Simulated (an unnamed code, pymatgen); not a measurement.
# What does CuGe look like in a diffractometer?

```cif
data_sample
_cell_length_a 2.74248
_cell_length_b 2.74248
_cell_length_c 3.78366
_cell_angle_alpha 90.0000
_cell_angle_beta 90.0000
_cell_angle_gamma 90.0000
_space_group_name_H-M_alt 'P4/mmm'
_space_group_IT_number 123
loop_
_space_group_symop_operation_xyz
  'x,y,z'
  '-x,-y,-z'
  '-y,x,z'
  'y,-x,-z'
  '-x,-y,z'
  'x,y,-z'
  'y,-x,z'
  '-y,x,-z'
  'x,-y,-z'
  '-x,y,z'
  '-y,-x,-z'
  'y,x,z'
  '-x,y,-z'
  'x,-y,z'
  'y,x,-z'
  '-y,-x,z'
loop_
_atom_site_label
_atom_site_type_symbol
_atom_site_fract_x
_atom_site_fract_y
_atom_site_fract_z
_atom_site_occupancy
  Ge1 Ge 0.500000 0.500000 0.500000 1
  Cu1 Cu 0.000000 0.000000 0.000000 1
```

A made-up structure: cell and coordinates come from a PBEsol relaxation of a made-up starting structure.

Q: Which lines appear with Fe Kα (mean) X-rays, λ = 1.93735 Å between 0° and 90°, and how strong are they (all lines; no thermal factor)?

```
2θ (°)   d (Å)      I  hkl
29.668  3.7837    0.2  001
41.368  2.7425    0.2  100
51.728  2.2205  100.0  101
59.936  1.9392   32.3  110
61.598  1.8918   14.9  002
68.292  1.7258    0.1  111
76.931  1.5573    0.1  102
89.889  1.3712   11.2  200
```

The strongest lines are 101 at 51.73°, 110 at 59.94° and 002 at 61.60°. These are simulated lines (pymatgen; kinematic powder X-ray diffraction, neutral independent atoms without anomalous dispersion, Lorentz-polarisation factor of an unpolarised beam without monochromator).

Intensity goes as |F|² × multiplicity × Lorentz-polarisation factor, with F = Σ f exp(−B s²) × Σ exp 2πi(hx + ky + lz) over the elements, s = sin θ/λ (f in electrons):

| hkl | s (Å⁻¹) | Ge: f·T × phase sum | Cu: f·T × phase sum | abs F | m | LP | I |
| --- | --- | --- | --- | --- | --- | --- | --- |
| 101 | 0.225 | 24.66 × (1.00) | 22.61 × (1.00) | 47.3 | 8 | 8.1 | 100.0 |
| 100 | 0.182 | 26.25 × (-1.00) | 24.21 × (1.00) | 2.0 | 4 | 13.4 | 0.2 |
| 001 | 0.132 | 28.23 × (-1.00) | 26.00 × (1.00) | 2.2 | 2 | 27.7 | 0.2 |

For 101, |F| is 100 % of what all atoms in phase would give; for 100 it is 4 %.

Predict the lines for neutrons of λ = 1.1545 Å, 1° to 80° (all lines), with no thermal factor.

```
2θ (°)   d (Å)      I  hkl
17.551  3.7837    0.1  001
24.302  2.7425    0.1  100
30.135  2.2205  100.0  101
34.635  1.9392   38.6  110
35.532  1.8918   18.4  002
39.083  1.7258    0.1  111
43.516  1.5573    0.0  102
49.792  1.3712   20.3  200
50.463  1.3542   39.7  112
53.200  1.2892    0.0  201
54.477  1.2612    0.0  003
56.154  1.2265    0.0  210
59.309  1.1667   61.4  211
60.500  1.1459   29.8  103
62.654  1.1103   28.3  202
66.183  1.0573    0.0  113
68.238  1.0291    0.0  212
73.074  0.9696   11.5  220
75.216  0.9459    5.5  004
75.843  0.9393    0.0  221
76.903  0.9283    0.0  203
78.315  0.9142    0.0  300
```

The strongest lines are 101 at 30.14°, 211 at 59.31° and 112 at 50.46°. These are simulated lines (pymatgen; kinematic powder neutron diffraction, constant wavelength, bound coherent scattering lengths of natural elements, Lorentz factor 1/(sin² θ cos θ), nuclear scattering alone).

Scattering powers: Ge Z = 32, b = 8.185 fm and Cu Z = 29, b = 7.718 fm.

Measured cost of the runs behind these results (CuGe), all on 4 threads of Arm Neoverse V1, shared host:

| program | run | level | atoms | k-mesh | cutoff | wall time |
| --- | --- | --- | --- | --- | --- | --- |
| pymatgen | X-ray powder pattern | – | – | – | – | 1.4 s |
| pymatgen | neutron powder pattern | – | – | – | – | 1.4 s |
| unnamed code | cell relaxation | PBEsol, spin-polarised | 2 | 9×9×7 | 420 eV | 9.2 s |

[Logs are printed without paths, hosts, clocks, repeated set-up lines and the standing remarks that a program may print on its own settings, such as how far it seeks lower states.]

[A formula made up here can match a known compound.]
